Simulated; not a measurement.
Entries from a set of simulations; values are calculated unless marked as measured.

```xyz
3
Lattice="4.517 0.000 0.000 -2.259 3.912 0.000 0.000 0.000 2.667" Properties=species:S:1:pos:R:3 pbc="T T T" subject="Is AlGeW in the AlB2 type a stable metal?" method="DFT PBE, scalar-relativistic, plane waves, PAW; PAW set soft_1" program="unnamed code" settings_of_one_run="cutoff 420 eV, 6×6×9 k-mesh, Methfessel-Paxton occupations, smearing width 0.2 eV, 3×3×3 q-mesh, PAW set soft 1" cost="6 runs, 4.3 min in all on 4 threads of Arm Neoverse V1, shared host (the runs of this entry)" notes="The structure was built from a prototype and need not be the compound’s stable phase. The program’s warnings: vibrations at or below zero. No spin–orbit coupling, which matters for W. The structure is a hand-built model. The structure was built by hand as an ordered model, and its stability against other phases was not tested." phonon_run_of_the_rows_without_a_label_of_their_own="PBE, q 3×3×3, k 6×6×9" softest_mode_on_the_q_mesh="-86.3 cm⁻¹ at q = (0.333, 0.333, 0)" highest_frequency_solved_or_plainly_interpolated="355 cm⁻¹"
W     0.000    0.000    0.000
Al    0.000    2.608    1.334
Ge    2.259    1.304    1.334
```

[Logs are printed without paths, hosts, clocks, repeated set-up lines and the standing remarks that a program may print on its own settings, such as how far it seeks lower states.]

[Hosts, paths, dates, database ids (printed as entryN), source tags and the programs' standing remarks are cut or masked in the printed files.]
